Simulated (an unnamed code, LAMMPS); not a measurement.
# 71TiO2-29Al2O3 (mol %) with crystalline order left by the classical run (122 atoms): where an added charge goes, part 2 of 4

Aim: add and remove one electron in 71TiO2-29Al2O3 (mol %) with crystalline order left by the classical run (122 atoms), with atoms held and relaxed, and read trapping energy and localisation.

unnamed code; Kohn-Sham DFT, r2SCAN, PAW (set soft_1), plane waves.

The cell: 24 Ti, 20 Al and 78 O. The quench rate of 6 K/ps far exceeds what a furnace or splat quench reaches. The network of bonds at the start is that of the classical potential that made the cell. Sampling is at Γ alone, for a cell whose shortest periodic width is 11 Å.

So far. Step 2 (Single point at the start): The r.m.s. force at the start is 0.62 eV/Å. Step 3 (Relaxation): The relaxation converged after 10 steps, 4.12 eV below its start, with a largest force component of 0.044 eV/Å.

## 4. Single point at the relaxed geometry

One more single point at the end of the walk gives the fuller output and checks the residual forces.

input.yaml

```yaml
crystal:
  lattice:
    - [11.19122, 0.0, 0.0]
    - [0.0, 11.19122, 0.0]
    - [0.0, 0.0, 11.19122]
  atoms:
    - { symbol: Ti, position: [0.64259, 0.2548, 0.02675] }
    - { symbol: Ti, position: [0.01096, 0.90218, 0.3551] }
    - { symbol: Ti, position: [0.59547, 0.30169, 0.31571] }
    - { symbol: Ti, position: [0.83444, 0.48727, 0.63296] }
    - { symbol: Ti, position: [0.76266, 0.06575, 0.37456] }
    - { symbol: Ti, position: [0.13423, 0.85501, 0.8298] }
    [... 110 atom lines left out ...]
    - { symbol: O, position: [0.10224, 0.7858, 0.97521] }
    - { symbol: O, position: [0.20292, 0.13615, 0.26094] }
    - { symbol: O, position: [0.06293, 0.00996, 0.459] }
    - { symbol: O, position: [0.54123, 0.48479, 0.34538] }
    - { symbol: O, position: [0.49873, 0.74951, 0.77884] }
    - { symbol: O, position: [0.02755, 0.98394, 0.84998] }
kpoints:
  mp_grid: { grid: [1, 1, 1] }
hamiltonian:
  xc: r2scan
  pseudopotentials: { kind: paw, paw: { folder: soft_1 } }
scf:
  occupations: { method: fixed }
output:
  forces: true
  stress: true
  populations: true
  dos:
    method: { smearing: { sigma: 0.15 } }
    de: 0.1
    projected: { site_lists: { Al: [Al], O: [O], Ti: [Ti] } }
  eigenvalues: true
  write_density: true
  write_potential: true
  volumetric_format: npy
```

Run with:

```
dft run input.yaml --threads 4 --pin off --max-ram 15872MiB --backend cpu --events-out ev --progress --plain --runs-dir out
```

Numbers of over 12 decimals in the logs are rounded to 6 here.

Output:

```text
[...]
Crystal: 122 atoms, lattice volume = 1401.626 Å³
Basis set: ecut = 500 eV, 35585 PW (Γ), exchange–correlation on 360×360×360 points (64 copies of the dense FFT grid, shifted against one another)
Bands: 530, of which v1, the nominal top of the filled ones, is band 408 counted from 1 (407 counted from 0)
Symmetry: 1 space group operations
[...]
k-points: 1
[...]
SCF iter   1: F=—  HF=-115465.825901 eV  |F-HF|=—  |Δ(HF+E_count)|=         —  Δρ=8.24e-2  dr2=1.28e2  dr2_τ=1.31e1  ethr=3.10e-3  ⟨swp⟩=4.0  Hψ=1612  notcnv=0  defer=118
[...]
SCF iter  15: F=-115446.132384 eV  HF=-115446.132384 eV  |F-HF|=5.50e-8  |Δ(HF+E_count)|=   1.43e-8  Δρ=2.46e-6  dr2=8.66e-8  dr2_τ=8.52e-9  ethr=1.23e-11  ⟨swp⟩=15.0  Hψ=3942  notcnv=0
SCF 1 converged in 15 iterations: F = -115446.132384 eV  dr2 = 8.66e-8
[...]
SCF converged after 15 iterations
Free energy (F): -115446.132384 eV
[...]
Internal energy: -115446.132384 eV  (E = F + TS)
E sigma→0 (E₀):  -115446.132384 eV
Fermi energy:    5.759547 eV
[...]
--- Forces (eV/Å), atoms counted from 1 ---
  atom   1  Ti    -0.00908982    -0.01270646    -0.02947306
  atom   2  Ti     0.01474064     0.00019077    -0.01909562
  atom   3  Ti     0.00448025     0.04352652     0.01160799
  atom   4  Ti    -0.02599958     0.00037131    -0.00108242
  atom   5  Ti    -0.02701812     0.00885396    -0.00407212
  atom   6  Ti    -0.00879891     0.02366353     0.00677477
  atom   7  Ti     0.01091663     0.02641603    -0.02074745
  atom   8  Ti     0.01249778    -0.01282844     0.00594224
  atom   9  Ti    -0.00520793    -0.00525033    -0.00044545
  atom  10  Ti     0.02596127    -0.01178305     0.02275162
  atom  11  Ti     0.00700207    -0.01154566    -0.00100679
  atom  12  Ti     0.01286857     0.01205020    -0.00792573
  atom  13  Ti     0.02329258     0.00075623    -0.00227427
  atom  14  Ti     0.01463211     0.02891431    -0.00396924
[...]
atom 121  O      0.01861955    -0.01281245    -0.00830412
  atom 122  O     -0.03413988    -0.03169531    -0.00945358
  max |Σ_I F_I| component: 7.68e-5 eV/Å
--- Stress (GPa, compression-positive) ---
       -1.275156       1.088883      -0.320623
        1.088867      -0.509367      -1.367613
       -0.320630      -1.367616      -1.503985
  P = ⅓ Tr σ = -1.0962 GPa (-10.962 kbar)
--- Band table (eV) ---
[...]
--- Löwdin populations: 122 sites ---
  site symbol       q [e]
     0     Ti     10.4974
     1     Ti     10.5107
     2     Ti     10.4573
[...]
121      O      6.7042
  spilling = 0.004971 (of n_electrons = 816.000000)
```

Run time: 2 min. Hardware: 4 threads of Arm Neoverse V1, shared host; peak memory 4.6 GiB; 7.9 min of CPU time.

The run gave:

```
free energy                                      : -115446.1324 eV
free energy per atom                             : -946.2798 eV/atom
SCF cycles                                       : 15
pressure                                         : -1.096 GPa
r.m.s. force component                           : 0.01137 eV/Å
longest force                                    : 0.05213 eV/Å
Fermi energy                                     : 5.76 eV
gap (highest filled to lowest empty level) : 2.869 eV
spilling of the projection                       : 0.004971
```

Löwdin charges by element and coordination (they lack the spilled electrons, 0.033 e an atom on average):

| element | coordination | atoms | mean charge (e) | spread | least | most |
| --- | --- | --- | --- | --- | --- | --- |
| Al | all | 20 | 1.31 | 0.0449 | 1.20 | 1.38 |
| Al | 4 | 11 | 1.33 | 0.0342 | 1.28 | 1.38 |
| Al | 5 | 6 | 1.29 | 0.0211 | 1.26 | 1.32 |
| Al | 6 | 3 | 1.24 | 0.0264 | 1.20 | 1.27 |
| O | all | 78 | -0.750 | 0.0753 | -0.910 | -0.558 |
| O | 2 | 23 | -0.672 | 0.057 | -0.760 | -0.558 |
| O | 3 | 51 | -0.780 | 0.0577 | -0.910 | -0.682 |
| O | 4 | 4 | -0.808 | 0.0083 | -0.822 | -0.800 |
| Ti | all | 24 | 1.52 | 0.0228 | 1.49 | 1.58 |
| Ti | 4 | 8 | 1.51 | 0.01 | 1.49 | 1.52 |
| Ti | 5 | 5 | 1.51 | 0.0179 | 1.49 | 1.54 |
| Ti | 6 | 11 | 1.53 | 0.0247 | 1.49 | 1.58 |

Density of states as counts of states in windows of 1 eV (from the Fermi level), total and the larger projections:

```
from (eV)  to (eV)  total   O p  Ti d   O s
      -18      -17   87.8   0.3   4.1  73.9
      -17      -16   13.8   0.0   0.7  12.0
      -16       -7    0.0   0.0   0.0   0.0
       -7       -6    5.8   4.3   0.3   0.1
       -6       -5   29.9  22.1   2.6   0.6
       -5       -4   72.9  54.4  10.2   0.7
       -4       -3  100.6  78.8  14.6   0.7
       -3       -2   94.6  80.1   9.7   0.8
       -2       -1   96.9  86.9   6.7   0.7
       -1        0   66.0  61.5   2.8   0.3
        0        1    1.2   1.1   0.1   0.0
        1        2    0.0   0.0   0.0   0.0
        2        3    4.9   0.3   4.4   0.0
        3        4   59.0   6.7  50.1   0.5
        4        5   65.0  10.7  50.1   1.2
```

With fixed occupations the program's Fermi level is the highest filled level; weight inside the gap is the broadening of levels at its edges.

Between -26 and -18 eV lie 54 more states.

The stored curve holds about 624 of the 816 electrons; the rest, give or take the few that broadening carries across the Fermi level, lie in deeper levels below its range.

The levels nearest the highest filled one (over half full), pooled over k-points and spins:

```csv
level less the highest filled one (eV),occupation
-0.291,2
-0.212,2
-0.185,2
-0.157,2
-0.0766,2
0,2
2.87,0
2.95,0
3.06,0
3.13,0
3.20,0
3.23,0
```

Electrostatic potential energy in the bc plane at fractional x = 0.138, with atoms of Ti and Al and O within 0.2 Å of it. With pseudopotentials it is smooth inside the atoms' cores, unlike the true potential.

Values in eV, 13 rows by 16 columns, each cell a mean:
```
 12  11  10   9  13  13  11 -21 -24   8  11   9 -16  -4   8  11
 12  10  -9 -23  10  13  12   4   1   7   9  10  -3 -26 -20   5
 12  12   7   2  13  13  13  12  10  10  -1  -8  -6 -31 -25   3
 12  12  11  12  13  10   8  13  12  12  -2 -10   5   2   5  10
  9  -3  -7   6  12   2  -7   8  11  10  -1   0  -3   7  12  12
  3 -27 -32  -5   9  -1 -26 -22   3  -7  -7   0  -4   9  13  12
  7  -5  -9 -15 -21  -5 -29 -25  -2 -26  -8   6   8  11  12  12
 11  11  10  -4 -14   5  -2  -4   4  -3   0   9  10  11  10  11
 12  13  10  -1   1  -3 -18 -27  -3   4  -3  -1 -19   5   9  10
 10   8   3  -1   1  -3   6   6   6  -2   0   7   3   8  10  11
 -1  -1   0   8  -9 -13   2  -3   0 -23 -22  -3 -22 -11   6   4
 -3   5  -4   9 -10 -17  -4   8  -4  -2   0  -5 -28 -16   7   8
  7   3   7  12  13  11   5  -4   0  10  11   9  -7   3  11  11
```
Columns run along b (11.2 Å; values clipped at the 3rd and 97th percentile), rows up along c (11.2 Å). Atoms in or near the plane, at fractional coordinates: Ti at (0.86, 0.83), Ti at (0.42, 0.53), Al at (0.08, 0.13), Al at (0.72, 0.60), Al at (0.46, 0.11), Al at (0.28, 0.30), O at (0.25, 0.46), O at (0.31, 0.14), O at (0.62, 0.17), O at (0.49, 0.95), O at (0.60, 0.51), O at (0.44, 0.34).

Valence density in the bc plane at fractional x = 0.138, with atoms of Ti and Al and O within 0.2 Å of it. It is the smooth field of the valence electrons, not physical close to the nuclei.

Ten steps, logarithmic in the rise over the least value, from '_' (0.02 × 1e0 e/Å³) to '@' (9.73 × 1e0 e/Å³), each cell a mean:
```
__..............________::==##%%##++::____..==**####==::______
______..--==++--::______::==##@@%%++::..__..::++**++==::..____
..__..::++##%%**--..____..--++**++--::..__....::--++##**==::..
......::++##%%**--..________..::........::--::::==%%@@@@##--..
..____..--==++==::__________________..--++**++====%%@@@@**--..
________........______....__________..==**%%##++--==**++--..__
____....__________..--====::..______..--++****==::::::::..____
....::::....______::==****==::________..------::::----::..____
..::--====--..__..::==****==::..____............::----::..____
..--**%%%%##--......--==++**==::..::------..__..::::::..______
..--**@@@@##==----::--**%%@@%%====**####++--........__________
::--==****++++****++==**@@@@%%++++##@@%%**--....__________..::
==--::::::==**@@@@##====**##**----**####==::..____________..--
----::....--++##%%**--::--====--::--====::..........______..::
......____..--====--::--**####++--::......::--==++--::..__....
______....::::::....::==##@@%%**==::____..--++####++--..______
____::--==--::..____::==**####++--........--++**##++--..______
....--==++==--::....::::------::::::------::--====--::..::::..
::::::====--::::--====--::......::==**##**--::::--::::::--==--
--::..::::::::--**####++--......--**%%@@##++==**##**----==++==
::..____....::==##@@@@**==::__..--++##%%##==++##%%%%++--------
::............--++####++--..____::--====--::--**##**--........
::::::......__..::----::::..::::::..........::--====::..____..
..::......______________..--==++==--..____..--++****==..____..
```
Columns run along b (11.2 Å), rows up along c (11.2 Å). Atoms in or near the plane, at fractional coordinates: Ti at (0.86, 0.83), Ti at (0.42, 0.53), Al at (0.08, 0.13), Al at (0.72, 0.60), Al at (0.46, 0.11), Al at (0.28, 0.30), O at (0.25, 0.46), O at (0.31, 0.14), O at (0.62, 0.17), O at (0.49, 0.95), O at (0.60, 0.51), O at (0.44, 0.34).

Filled and empty levels are parted by 2.87 eV (at Γ alone); a semilocal functional tends to put such gaps too low. In a disordered cell it changes from sample to sample, and tail or defect levels can set it. Mean Löwdin charges: Al +1.31, O -0.75, Ti +1.52 e (they miss 0.50 % of the electrons, so they add up to more than the cell's charge). The largest share in the top eV of filled states is O p (94 % of the projected weight), and in the lowest eV of empty states Ti d (87 % of the projected weight).

## 5. An extra electron, atoms held

The electron count changes by one with the atoms held: a vertical process, on a uniform background, with spin and a narrow Fermi–Dirac smearing. Its energy against the neutral cell hangs on the program's zero of potential.

input.yaml

```yaml
crystal:
  lattice:
    - [11.19122, 0.0, 0.0]
    - [0.0, 11.19122, 0.0]
    - [0.0, 0.0, 11.19122]
  atoms:
    [... the 122 atom lines of step 4 ...]
total_charge: -1
kpoints:
  mp_grid: { grid: [1, 1, 1] }
hamiltonian:
  xc: r2scan
  pseudopotentials: { kind: paw, paw: { folder: soft_1 } }
scf:
  occupations: { method: fermi_dirac, width: 0.01 }
  lower_state_search: "off"
output:
  forces: true
  stress: true
  populations: true
  dos:
    method: { smearing: { sigma: 0.1 } }
    de: 0.1
    projected: { site_lists: { Al: [Al], O: [O], Ti: [Ti] } }
  eigenvalues: true
  write_density: true
  write_potential: true
  volumetric_format: npy
magnetization:
  spin_polarized: true
  initial_magnetization: 1
```

Output:

```text
[...]
Crystal: 122 atoms, lattice volume = 1401.626 Å³
Basis set: ecut = 500 eV, 35585 PW (Γ), exchange–correlation on 360×360×360 points (64 copies of the dense FFT grid, shifted against one another)
Bands: 531, of which v1, the nominal top of the filled ones, is band 409 counted from 1 (408 counted from 0)
Symmetry: 1 space group operations
[...]
k-points: 1
[...]
Starting moments: Σ|m| = 1 μB on 122 of 122 sites
[...]
SCF iter   1: F=-115383.447150 eV  HF=-115456.187045 eV  |F-HF|=7.27e1  |Δ(HF+E_count)|=         —  Δρ=4.16e-2 (↑4.16e-2 ↓4.06e-2)  dr2=1.31e2  dr2_τ=3.30e0  dr2_m=4.32e-1  M=1.000 μB ∫|m|=1.072 μB  β_m=1.00  ethr=3.10e-3  ⟨swp⟩=5.0  Hψ=3636  notcnv=0  defer=122
[...]
spin=Collinear: Resta preconditioning applied to the charge; magnetization (m = ρ↑ − ρ↓) channel mixes plain (no charge-response kernel on spin).
SCF iter   2: F=-115415.946490 eV  HF=-115442.220886 eV  |F-HF|=2.63e1  |Δ(HF+E_count)|=         —  Δρ=2.62e-2 (↑2.62e-2 ↓2.61e-2)  dr2=5.85e1  dr2_τ=3.35e-1  dr2_m=7.64e-2  M=1.000 μB ∫|m|=1.129 μB  β_m=0.30  ethr=3.10e-3  ⟨swp⟩=2.0  Hψ=1931  notcnv=0  defer=224
[...]
SCF iter  15: F=-115436.772765 eV  HF=-115437.426368 eV  |F-HF|=6.54e-1  |Δ(HF+E_count)|=   2.96e-3  Δρ=4.61e-3 (↑4.61e-3 ↓4.71e-4)  dr2=7.65e-1  dr2_τ=1.77e-3  dr2_m=5.94e-2  M=1.000 μB ∫|m|=1.318 μB  β_m=1.20  ethr=4.94e-5  ⟨swp⟩=4.0  Hψ=1098  notcnv=0  defer=211
[...]
spin-set hold released at iteration 15 (site moments' squared step at or under half its running peak, from the soft ceiling on): the magnetisation degrees of freedom join the quasi-Newton model from the next iteration; the mixer history was flushed
SCF iter  16: F=-115437.328053 eV  HF=-115437.349889 eV  |F-HF|=2.18e-2  |Δ(HF+E_count)|=   7.65e-2  Δρ=2.76e-3 (↑2.76e-3 ↓1.53e-3)  dr2=8.54e-2  dr2_τ=5.34e-3  dr2_m=5.00e-2  M=1.000 μB ∫|m|=1.308 μB  β_m=1.20  ethr=4.94e-5  ⟨swp⟩=3.0  Hψ=2515  notcnv=0  defer=223  κ⁻¹=1.0e0(r=1)
SCF iter  17: F=-115435.759288 eV  HF=-115437.417172 eV  |F-HF|=1.66e0  |Δ(HF+E_count)|=   6.73e-2  Δρ=8.15e-3 (↑8.15e-3 ↓4.74e-4)  dr2=2.00e0  dr2_τ=2.37e-2  dr2_m=2.13e-1  M=1.000 μB ∫|m|=1.345 μB  β_m=1.20  ethr=1.04e-5  ⟨swp⟩=6.0  Hψ=1720  notcnv=0  defer=223  κ⁻¹=6.5e-2(r=2)
[...]
SCF iter  31: F=-115437.401807 eV  HF=-115437.401807 eV  |F-HF|=3.90e-8  |Δ(HF+E_count)|=   1.78e-9  Δρ=1.62e-6 (↑1.62e-6 ↓6.94e-7)  dr2=8.67e-8  dr2_τ=1.16e-9  dr2_m=7.03e-9  M=1.000 μB ∫|m|=1.327 μB  β_m=1.20  ethr=1.22e-11  ⟨swp⟩=12.0  Hψ=7484  notcnv=0  κ⁻¹=2.7e-6(r=8)
SCF iter  32: F=-115437.401807 eV  HF=-115437.401807 eV  |F-HF|=2.11e-9  |Δ(HF+E_count)|=   4.23e-9  Δρ=6.11e-7 (↑6.11e-7 ↓4.28e-7)  dr2=1.44e-8  dr2_τ=1.86e-10  dr2_m=6.13e-10  M=1.000 μB ∫|m|=1.327 μB  ethr=1.06e-11  ⟨swp⟩=5.0  Hψ=4746  notcnv=0
SCF 1 converged in 32 iterations: F = -115437.401807 eV  dr2 = 1.44e-8
[...]
this state was not tested for a lower state beside it, because the mixer in use, unlike msr1, does not test its closes by its own steps (another_mixer; see scf.mixing.algorithm and scf.lower_state_search)
SCF converged after 32 iterations
Magnetization: 1.0000 μB (409.0000 up, 408.0000 down)
Absolute magnetization: 1.3237 μB (∫|ρ↑−ρ↓|, with the PAW one-centre terms)
[...]
Per-site moments (μB) at R_I (Å): [(0.000756847, 0.726182), (0.00734361, 0.731556), (0.031627, 0.739830), (0.173467, 0.770417), (0.014733, 0.734041), [...]
Free energy (F): -115437.401807 eV
[...]
Internal energy: -115437.389618 eV  (E = F + TS)
E sigma→0 (E₀):  -115437.395713 eV
Entropy (-TS):   -0.012189 eV (-0.100 meV/atom)
Fermi energy:    8.825556 eV
[...]
Σ components = -115437.401807   (vs F -115437.401807, Δ=0.00e0)
--- Forces (eV/Å), atoms counted from 1 ---
  atom   1  Ti     0.02899826    -0.06571331    -0.08373368
  atom   2  Ti    -0.12048978    -0.06896368     0.09193354
  atom   3  Ti     0.11546866     0.03780985     0.14760418
  atom   4  Ti    -0.21885093    -0.13785965     0.01353993
[...]
atom 122  O     -0.00500595     0.09186503     0.05174034
  max |Σ_I F_I| component: 4.07e-5 eV/Å
--- Stress (GPa, compression-positive) ---
       -1.331103       1.028993      -0.296499
        1.028975      -0.556657      -1.393555
       -0.296505      -1.393555      -1.478995
  P = ⅓ Tr σ = -1.1223 GPa (-11.223 kbar)
--- Band table (eV) ---
[...]
--- Löwdin populations: 122 sites ---
  site symbol       q [e]    m [muB]
     0     Ti     10.5042     0.0013
     1     Ti     10.5214     0.0118
     2     Ti     10.4750     0.0489
[...]
121      O      6.7102    -0.0100
  spilling = 0.004996 (of n_electrons = 817.000000)
```

Elapsed: 9.3 min, on 4 threads; peak memory 6.8 GiB.

The program notes that the stability of the SCF solution was not settled.

An extra electron, atoms held: the energy stands 8.73 eV above that of the reference, with a moment of 1.00 μB.

The levels nearest the highest filled one (over half full), pooled over k-points and spins:

```
level less the highest filled one (eV)  occupation
                                 -3.11           1
                                 -3.07           1
                                 -3.06           1
                                     0       0.702
                                0.0171       0.298
                                 0.103           0
                                 0.173           0
                                 0.180           0
```

Spin density in the bc plane at fractional x = 0.138, with atoms of Ti and Al and O within 0.2 Å of it.

Values in units of 1e-2 e/Å³, 13 rows by 16 columns, each cell a mean:
```
 0.0  0.0  0.0  0.0  0.0  0.0  0.0  0.0  0.0  0.0  0.0 -0.1 -0.6 -0.1  0.1  0.0
 0.0  0.0 -0.1 -0.2  0.0  0.0  0.0  0.0  0.0  0.0  0.0  0.0  0.4  2.5  1.0  0.1
 0.0  0.0  0.0  0.0  0.0  0.0  0.0  0.0  0.0  0.0  0.0 -0.1  0.2  3.5  1.7  0.2
 0.0  0.0  0.0  0.0  0.0  0.0  0.0  0.0  0.0  0.0  0.0  0.0  0.1  0.2  0.0  0.0
 0.0  0.0  0.1  0.0  0.0  0.0  0.0  0.0  0.0  0.0  0.0  0.0  0.0  0.0  0.0  0.0
 0.0  0.1  0.2  0.0  0.0  0.0  0.1  0.1  0.0  0.0  0.0  0.0  0.0  0.0  0.0  0.0
 0.0  0.1  0.1  0.0  0.0  0.0  0.2  0.1  0.0  0.0  0.0  0.0  0.0  0.0  0.0  0.0
 0.0  0.0  0.0  0.0  0.0  0.0  0.0  0.0  0.0  0.0  0.0  0.0  0.0  0.0  0.0  0.0
 0.0  0.0  0.0  0.0  0.0  0.0  0.0  0.0  0.0  0.0  0.0  0.0  0.0  0.0  0.0  0.0
 0.0  0.0  0.0  0.0  0.0  0.0  0.0  0.0  0.0  0.0  0.0  0.0  0.1  0.0  0.0  0.0
 0.0  0.0  0.0  0.0  0.0  0.0  0.0  0.0  0.0  0.0 -0.1  0.4  2.3  0.3  0.0  0.0
 0.0  0.0  0.0  0.0  0.0  0.0  0.0  0.0  0.0  0.0  0.0  0.3  2.7  0.3  0.0  0.0
 0.0  0.0  0.0  0.0  0.0  0.0  0.0  0.0  0.0  0.0  0.0  0.1  0.2  0.0  0.0  0.0
```
Columns run along b (11.2 Å), rows up along c (11.2 Å). Atoms in or near the plane, at fractional coordinates: Ti at (0.86, 0.83), Ti at (0.42, 0.53), Al at (0.08, 0.13), Al at (0.72, 0.60), Al at (0.46, 0.11), Al at (0.28, 0.30), O at (0.25, 0.46), O at (0.31, 0.14), O at (0.62, 0.17), O at (0.49, 0.95), O at (0.60, 0.51), O at (0.44, 0.34).

[end of part 2 of 4]

[Logs are printed without paths, hosts, clocks, repeated set-up lines and the standing remarks that a program may print on its own settings, such as how far it seeks lower states.]

[Hosts, paths, dates, database ids (printed as entryN), source tags and the programs' standing remarks are cut or masked in the printed files.]
